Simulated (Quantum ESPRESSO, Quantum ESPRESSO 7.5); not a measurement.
# 1T-PtSe2, 2 layers, AA stacking: a series in the field along the normal

Wanted: a table for 1T-PtSe2, 2 layers, AA stacking against the field along the normal, and what can be fitted to it.

Main program and level: Quantum ESPRESSO 7.5; plane-wave DFT, PBE, PseudoDojo fully relativistic norm-conserving pseudopotentials (geometry by pw.x at PBE-D3(BJ), GBRV ultrasoft).

### Step 1. The structure

The cell holds 6 atoms: 4 Se and 2 Pt. Cell: a = 3.750 Å, b = 3.750 Å, c = 24.735 Å, α = 90.0°, β = 90.0°, γ = 120.0°. It derives from PtSe2. Vacuum lies along c.

Set-up: Cell and atoms are relaxed without a field with a D3(BJ) correction and then held. Sawtooth field with dipole correction, 17 Å of vacuum in the starting cell, Fermi-Dirac smearing of 0.002 Ry; bands along a path at each field. Spin-orbit coupling with fully relativistic files.

Members -0.1, 0.2 and -0.2 took the same steps and show in the table alone.

### Step 2. Variable-cell relaxation of the reference

What the set-up leaves free in this member is relaxed.

ref.relax.in reads:

```
&control
  prefix = 'ref.relax'
  outdir = './out'
  pseudo_dir = './pseudo'
  nstep = 80
  forc_conv_thr = 0.0004
  calculation = 'vc-relax'
  etot_conv_thr = 1e-06
/
&system
  ibrav = 0
  nat = 6
  ntyp = 2
  ecutwfc = 50
  ecutrho = 250
  vdw_corr = 'grimme-d3'
  dftd3_version = 4
  occupations = 'smearing'
  smearing = 'fd'
  degauss = 0.004
/
&electrons
  conv_thr = 1e-09
  mixing_beta = 0.4
  electron_maxstep = 120
  mixing_mode = 'plain'
/
&ions
/
&cell
  cell_dofree = '2Dxy'
  press_conv_thr = 0.3
/
ATOMIC_SPECIES
  Se  78.9710  se_pbe_v1.uspp.F.UPF
  Pt  195.0840  pt_pbe_v1.4.uspp.F.UPF
CELL_PARAMETERS angstrom
  3.75000000000000 0.00000000000000 0.00000000000000
  -1.87500000000000 3.24759526419164 0.00000000000000
  0.00000000000000 0.00000000000000 24.73543559098793
ATOMIC_POSITIONS crystal
  Se  0.666666666700 0.333333333300 0.343636560138
  Pt  0.000000000000 0.000000000000 0.389476015585
  Se  0.333333333300 0.666666666700 0.435315471033
  Se  0.666666666700 0.333333333300 0.564684528967
  Pt  0.000000000000 0.000000000000 0.610523984415
  Se  0.333333333300 0.666666666700 0.656363439862
K_POINTS automatic
  12 12 1 0 0 0
```

The run is started by

```bash
$ OMP_NUM_THREADS=1 mpirun -n 8 pw.x -nk 8 -in ref.relax.in > ref.relax.out
```

Output:

```text
Program PWSCF v.7.5 starts
[citation notice left out]

     Parallel version (MPI & OpenMP), running on       8 processor cores
     Number of MPI processes:                 8
     Threads/MPI process:                     1

     MPI processes distributed on     1 nodes
[...]
Current dimensions of program PWSCF are:
     Max number of different atomic species (ntypx) = 10
     Max number of k-points (npk) =  40000
     Max angular momentum in pseudopotentials (lmaxx) =  4
     Message from routine setup:
     using ibrav=0 with symmetry is DISCOURAGED, use correct ibrav instead

     K-points division:     npool     =       8
     Subspace diagonalization in iterative solution of the eigenvalue problem:
     a serial algorithm will be used

     G-vector sticks info
     --------------------
     sticks:   dense  smooth     PW     G-vecs:    dense   smooth      PW
     Sum         859     685    199               135529    96931   15517

     Using Slab Decomposition

     bravais-lattice index     =            0
     lattice parameter (alat)  =       7.0865  a.u.
     unit-cell volume          =    2032.8687 (a.u.)^3
     number of atoms/cell      =            6
     number of atomic types    =            2
     number of electrons       =        56.00
     number of Kohn-Sham states=           34
     kinetic-energy cutoff     =      50.0000  Ry
     charge density cutoff     =     250.0000  Ry
     scf convergence threshold =      1.0E-09
     mixing beta               =       0.4000
     number of iterations used =            8  plain     mixing
     energy convergence thresh.=      1.0E-06
     force convergence thresh. =      4.0E-04
     press convergence thresh. =      3.0E-01
     Exchange-correlation=  SLA  PW   PBX  PBC
                           (   1   4   3   4   0   0   0)
     nstep                     =           80

     celldm(1)=   7.086473  celldm(2)=   0.000000  celldm(3)=   0.000000
     celldm(4)=   0.000000  celldm(5)=   0.000000  celldm(6)=   0.000000

     crystal axes: (cart. coord. in units of alat)
               a(1) = (   1.000000   0.000000   0.000000 )
               a(2) = (  -0.500000   0.866025   0.000000 )
               a(3) = (   0.000000   0.000000   6.596116 )

     reciprocal axes: (cart. coord. in units 2 pi/alat)
               b(1) = (  1.000000  0.577350 -0.000000 )
               b(2) = (  0.000000  1.154701  0.000000 )
               b(3) = (  0.000000 -0.000000  0.151604 )

     PseudoPot. # 1 for Se read from file:
     ./pseudo/se_pbe_v1.uspp.F.UPF
     Pseudo is Ultrasoft + core correction, Zval =  6.0
     Generated by new atomic code, or converted to UPF format
     Using radial grid of  877 points,  6 beta functions with:
                l(1) =   0
                l(2) =   0
                l(3) =   1
                l(4) =   1
                l(5) =   2
                l(6) =   2
     Q(r) pseudized with  8 coefficients,  rinner =    1.300   1.300   1.300
                                                       1.300   1.300

     PseudoPot. # 2 for Pt read from file:
     ./pseudo/pt_pbe_v1.4.uspp.F.UPF
     Pseudo is Ultrasoft + core correction, Zval = 16.0
     Generated by new atomic code, or converted to UPF format
     Using radial grid of  985 points,  6 beta functions with:
                l(1) =   0
                l(2) =   0
                l(3) =   1
                l(4) =   1
                l(5) =   2
                l(6) =   2
     Q(r) pseudized with  8 coefficients,  rinner =    1.300   1.300   1.300
                                                       1.300   1.300

     atomic species   valence    mass     pseudopotential
     Se                6.00    78.97100     Se( 1.00)
     Pt               16.00   195.08400     Pt( 1.00)

     12 Sym. Ops., with inversion, found

   Cartesian axes

     site n.     atom                  positions (alat units)
         1        Se     tau(   1) = (   0.5000000   0.2886751   2.2666667  )
         2        Pt     tau(   2) = (   0.0000000   0.0000000   2.5690290  )
         3        Se     tau(   3) = (  -0.0000000   0.5773503   2.8713914  )
         4        Se     tau(   4) = (   0.5000000   0.2886751   3.7247247  )
         5        Pt     tau(   5) = (   0.0000000   0.0000000   4.0270871  )
         6        Se     tau(   6) = (  -0.0000000   0.5773503   4.3294495  )

     --------------------------------------------
     DFT-D3 Dispersion Correction (3-body terms):
     --------------------------------------------
       Reference C6 values for interpolation:

         atom   Coordination number   C6
         Se         0.000           427.35
         Se         0.990           427.57
         Se         1.981           421.05
         Pt         0.000           782.29
         Pt         1.919           692.72
         Pt         6.667           673.75

       Values used:

         atom   Coordination number  R0_AB[au]  C6      C8
         Se         3.897            3.332    421.05  29958.36
         Pt         6.070            3.168    673.75  70061.90
         Se         3.969            3.332    421.05  29958.36
         Se         3.969            3.332    421.05  29958.36
         Pt         6.070            3.168    673.75  70061.90
         Se         3.897            3.332    421.05  29958.36

         Molecular C6 ( Ry / a.u.^6 ) =     17931.24

     number of k points=    19  Fermi-Dirac smearing, width (Ry)=  0.0040
                       cart. coord. in units 2pi/alat
        k(    1) = (   0.0000000   0.0000000   0.0000000), wk =   0.0138889
        k(    2) = (   0.0000000   0.0962250   0.0000000), wk =   0.0833333
        k(    3) = (   0.0000000   0.1924501   0.0000000), wk =   0.0833333
        k(    4) = (   0.0000000   0.2886751   0.0000000), wk =   0.0833333
        k(    5) = (   0.0000000   0.3849002   0.0000000), wk =   0.0833333
        k(    6) = (   0.0000000   0.4811252   0.0000000), wk =   0.0833333
        k(    7) = (   0.0000000  -0.5773503   0.0000000), wk =   0.0416667
        k(    8) = (   0.0833333   0.1443376   0.0000000), wk =   0.0833333
        k(    9) = (   0.0833333   0.2405626   0.0000000), wk =   0.1666667
        k(   10) = (   0.0833333   0.3367877   0.0000000), wk =   0.1666667
[...]
k(   19) = (   0.3333333   0.5773503   0.0000000), wk =   0.0277778

     Dense  grid:   135529 G-vectors     FFT dimensions: (  36,  36, 240)

     Smooth grid:    96931 G-vectors     FFT dimensions: (  32,  32, 216)

     Estimated max dynamical RAM per process >     184.68 MB

[...]
iteration #  9     ecut=    50.00 Ry     beta= 0.40
[...]
negative rho (up, down):  3.542E-01 0.000E+00

[...]
End of self-consistent calculation

[...]
the Fermi energy is     1.3942 ev

!    total energy              =    -596.11769677 Ry
     estimated scf accuracy    <          3.8E-10 Ry
     smearing contrib. (-TS)   =      -0.00003498 Ry
     internal energy E=F+TS    =    -596.11766179 Ry

     The total energy is F=E-TS. E is the sum of the following terms:
     one-electron contribution =   -2655.84970753 Ry
     hartree contribution      =    1338.98049571 Ry
     xc contribution           =    -232.53653214 Ry
     ewald contribution        =     953.43700043 Ry
     DFT-D3 Dispersion         =      -0.14891827 Ry

     convergence has been achieved in   9 iterations

     negative rho (up, down):  3.542E-01 0.000E+00

     Forces acting on atoms (cartesian axes, Ry/au):

     atom    1 type  1   force =     0.00000000    0.00000000   -0.02087200
     atom    2 type  2   force =    -0.00000000    0.00000000    0.00277371
     atom    3 type  1   force =     0.00000000    0.00000000    0.02505029
     atom    4 type  1   force =     0.00000000    0.00000000   -0.02505029
     atom    5 type  2   force =    -0.00000000   -0.00000000   -0.00277371
     atom    6 type  1   force =     0.00000000    0.00000000    0.02087200

     Total force =     0.046279     Total SCF correction =     0.000137

     Computing stress (Cartesian axis) and pressure

     negative rho (up, down):  3.542E-01 0.000E+00
          total   stress  (Ry/bohr**3)                   (kbar)     P=        0.37
  -0.00002916   0.00000000   0.00000000           -4.29        0.00        0.00
  -0.00000000  -0.00002916   0.00000000           -0.00       -4.29        0.00
   0.00000000   0.00000000   0.00006577            0.00        0.00        9.68

     Energy error            =      1.4E-02 Ry
     Gradient error          =      2.5E-02 Ry/Bohr
     Cell gradient error     =      4.3E+00 kbar

     number of scf cycles    =   3
     number of bfgs steps    =   2

     enthalpy           old  =    -596.1037213531 Ry
     enthalpy           new  =    -596.1176967656 Ry

     CASE: enthalpy          _new < enthalpy          _old

     new trust radius        =       0.0695596538 bohr
     new conv_thr            =       0.0000000006 Ry

     new unit-cell volume =   2086.53104 a.u.^3 (   309.19200 Ang^3 )
     density =      3.79191 g/cm^3

CELL_PARAMETERS (angstrom)
   3.799172625  -0.000000000   0.000000000
  -1.899586312   3.290180006   0.000000000
   0.000000000   0.000000000  24.735435591

ATOMIC_POSITIONS (crystal)
Se               0.6666666667        0.3333333333        0.3386947845
Pt               0.0000000000        0.0000000000        0.3898987529
Se               0.3333333333        0.6666666667        0.4405563520
Se               0.6666666667        0.3333333333        0.5594436480
Pt              -0.0000000000       -0.0000000000        0.6101012471
Se               0.3333333333        0.6666666667        0.6613052155

[...]
NEW-OLD atomic charge density approx. for the potential
     New effective cutoffs (rho, wfc):  248.54   49.96

     negative rho (up, down):  3.535E-01 0.000E+00

     total cpu time spent up to now is       83.1 secs

     per-process dynamical memory:   133.5 Mb

[...]
!    total energy              =    -596.12151374 Ry
[...]
Total force =     0.015016     Total SCF correction =     0.000037
[...]
number of bfgs steps    =   3
[...]
new trust radius        =       0.0402186641 bohr
[...]
!    total energy              =    -596.12311981 Ry
[...]
Total force =     0.005686     Total SCF correction =     0.000026
[...]
number of bfgs steps    =   4
[...]
new trust radius        =       0.0442405305 bohr
[...]
!    total energy              =    -596.12500380 Ry
[...]
Total force =     0.008280     Total SCF correction =     0.000014
[...]
number of bfgs steps    =   5
[...]
new trust radius        =       0.0663607958 bohr
[...]
!    total energy              =    -596.13018371 Ry
[...]
Total force =     0.010262     Total SCF correction =     0.000059
[...]
number of bfgs steps    =  19
[...]
new trust radius        =       0.0106229932 bohr
[...]
Self-consistent Calculation

     iteration #  1     ecut=    50.00 Ry     beta= 0.40
     Davidson diagonalization with overlap
     ethr =  1.00E-06,  avg # of iterations =  4.0

     Threshold (ethr) on eigenvalues was too large:
     Diagonalizing with lowered threshold

     Davidson diagonalization with overlap
     ethr =  2.60E-08,  avg # of iterations =  4.8

     negative rho (up, down):  3.441E-01 0.000E+00

     total cpu time spent up to now is      547.6 secs

     total energy              =    -596.13030897 Ry
     estimated scf accuracy    <       0.00001507 Ry

[...]
iteration #  8     ecut=    50.00 Ry     beta= 0.40
[...]
negative rho (up, down):  3.441E-01 0.000E+00

[...]
End of self-consistent calculation

          k = 0.0000 0.0000 0.0000 ( 11979 PWs)   bands (ev):

   -52.0390 -52.0390 -52.0390 -52.0390 -51.9682 -51.9682 -13.7016 -13.2317
   -11.8588 -11.2427  -4.9461  -4.4905  -4.4905  -4.4498  -4.4498  -3.9210
    -2.1756  -2.1756  -2.1547  -2.1547  -0.8710  -0.4510  -0.2980   0.3883
     0.3883   0.6958   0.6958   1.3658   3.3218   3.3218   3.8431   3.8431
     5.3449   5.5792

          k =-0.0000 0.0965 0.0000 ( 12009 PWs)   bands (ev):

   -52.0398 -52.0398 -52.0392 -52.0392 -51.9681 -51.9681 -13.6276 -13.1587
   -11.8502 -11.2640  -4.9181  -4.4972  -4.4485  -4.4351  -4.4008  -3.8352
    -2.2985  -2.2512  -2.2431  -2.2051  -0.9448  -0.7882  -0.3006   0.3241
     0.3895   0.6031   0.7050   1.6153   2.9054   3.1918   3.3596   3.7607
     5.5856   5.8054

          k =-0.0000 0.1929 0.0000 ( 12062 PWs)   bands (ev):

   -52.0418 -52.0418 -52.0397 -52.0397 -51.9678 -51.9678 -13.4142 -12.9501
   -11.8265 -11.3247  -4.8877  -4.4724  -4.3362  -4.3014  -4.2693  -3.6680
    -2.7333  -2.5963  -2.3821  -2.3117  -1.3502  -1.2529  -0.1198   0.2832
     0.3063   0.5423   0.6524   1.2772   2.4620   2.7819   2.9650   3.6021
     6.0275   6.1371

          k =-0.0000 0.2894 0.0000 ( 12118 PWs)   bands (ev):

   -52.0446 -52.0446 -52.0404 -52.0404 -51.9674 -51.9674 -13.0896 -12.6396
   -11.7936 -11.4153  -4.8819  -4.4254  -4.2000  -4.1045  -4.0157  -3.8074
    -3.3020  -2.9286  -2.4632  -2.3637  -1.6117  -1.5030  -0.2186  -0.0388
     0.0172   0.2809   0.3918   0.9077   1.8659   2.8550   2.9714   3.5451
     6.0083   6.4699

          k =-0.0000 0.3859 0.0000 ( 12132 PWs)   bands (ev):

   -52.0473 -52.0473 -52.0411 -52.0411 -51.9670 -51.9670 -12.7085 -12.2919
   -11.7583 -11.5217  -5.0346  -4.6673  -4.2655  -4.1065  -3.9789  -3.7006
    -3.3667  -2.7825  -2.3665  -2.2469  -1.7306  -1.5322  -0.9994  -0.4925
    -0.4583  -0.2884  -0.0883   0.6550   2.1184   2.8753   3.0670   3.6184
     5.8524   6.0349

          k =-0.0000 0.4824 0.0000 ( 12146 PWs)   bands (ev):

   -52.0494 -52.0494 -52.0416 -52.0416 -51.9667 -51.9667 -12.3627 -12.0102
   -11.7322 -11.6226  -5.4472  -5.1854  -4.1227  -4.0775  -3.9269  -3.3747
    -3.1071  -2.6588  -2.0555  -1.9317  -1.7846  -1.4948  -1.3804  -1.2272
    -1.0165  -0.7556  -0.6585   0.2142   2.5585   2.9308   3.1935   3.7198
     5.6679   5.9048

[...]
-11.6841 -11.6674  -5.3117  -5.2303  -4.3387  -4.1116  -3.5190  -3.3349
[key lines of the parts left out:]
total energy              =    -596.13031400 Ry
the Fermi energy is     1.7467 ev
convergence has been achieved in  11 iterations
```

Run time: 12 min. Hardware: 8 MPI ranks of Arm Neoverse V2, shared host; peak memory 1.6 GiB; 1.5 h of CPU time.

Relaxation path (22 of 26):

| step | energy less that of the first step (eV) | largest force (eV/Å) | volume (Å³) |
| --- | --- | --- | --- |
| 1 | 0.0000 | 2.1477 | 301.24 |
| 2 | -0.3856 | 1.3443 | 305.75 |
| 3 | -0.5758 | 0.6441 | 308.81 |
| 5 | -0.6496 | 0.0799 | 307.71 |
| 6 | -0.6752 | 0.1371 | 304.73 |
| 7 | -0.7002 | 0.1755 | 300.28 |
| 8 | -0.7124 | 0.1177 | 295.58 |
| 9 | -0.7135 | 0.0681 | 295.28 |
| 11 | -0.7145 | 0.0673 | 295.47 |
| 12 | -0.7150 | 0.0820 | 295.56 |
| 13 | -0.7161 | 0.0975 | 295.69 |
| 14 | -0.7177 | 0.1148 | 295.85 |
| 15 | -0.7202 | 0.1343 | 296.08 |
| 16 | -0.7239 | 0.1565 | 296.41 |
| 18 | -0.7364 | 0.1995 | 297.61 |
| 19 | -0.7435 | 0.1916 | 298.78 |
| 20 | -0.7457 | 0.1428 | 299.53 |
| 21 | -0.7474 | 0.0826 | 299.70 |
| 22 | -0.7481 | 0.0561 | 299.54 |
| 24 | -0.7487 | 0.0011 | 299.06 |
| 25 | -0.7487 | 0.0006 | 299.06 |
| 26 | -0.7484 | 0.0007 | 299.06 |

| cell as run | before | after | change |
| --- | --- | --- | --- |
| a (Å) | 3.750 | 3.736 | -0.4 % |
| b (Å) | 3.750 | 3.736 | -0.4 % |

The atoms that moved most (Å, along periodic axes as changes of fractional coordinates times the final cell, across vacuum about the mean position):

| atom | dx | dy | dz | length |
| --- | --- | --- | --- | --- |
| Se3 | 0.000 | 0.000 | 0.410 | 0.410 |
| Se4 | 0.000 | 0.000 | -0.410 | 0.410 |
| Pt5 | 0.000 | 0.000 | -0.256 | 0.256 |
| Pt2 | 0.000 | 0.000 | 0.256 | 0.256 |
| Se1 | 0.000 | 0.000 | 0.071 | 0.071 |
| Se6 | 0.000 | 0.000 | -0.071 | 0.071 |

 The last row is no step: it is a fresh SCF in the final cell with a new plane-wave basis, +0 meV from the row before.

Numbers from this step:

- free energy: -8110.7671 eV
- energy at zero smearing: -8110.7649 eV
- Fermi energy: 1.745 eV

(Part 1 of 4 ends here.)

[Logs are printed without paths, hosts, clocks, repeated set-up lines and the standing remarks that a program may print on its own settings, such as how far it seeks lower states.]

[Hosts, paths, dates, database ids (printed as entryN), source tags and the programs' standing remarks are cut or masked in the printed files.]

[Maps of the electrostatic potential energy from the unnamed code leave out the sawtooth potential of an applied field or a dipole correction, so their vacuum need not be flat; planar profiles and work functions include it.]
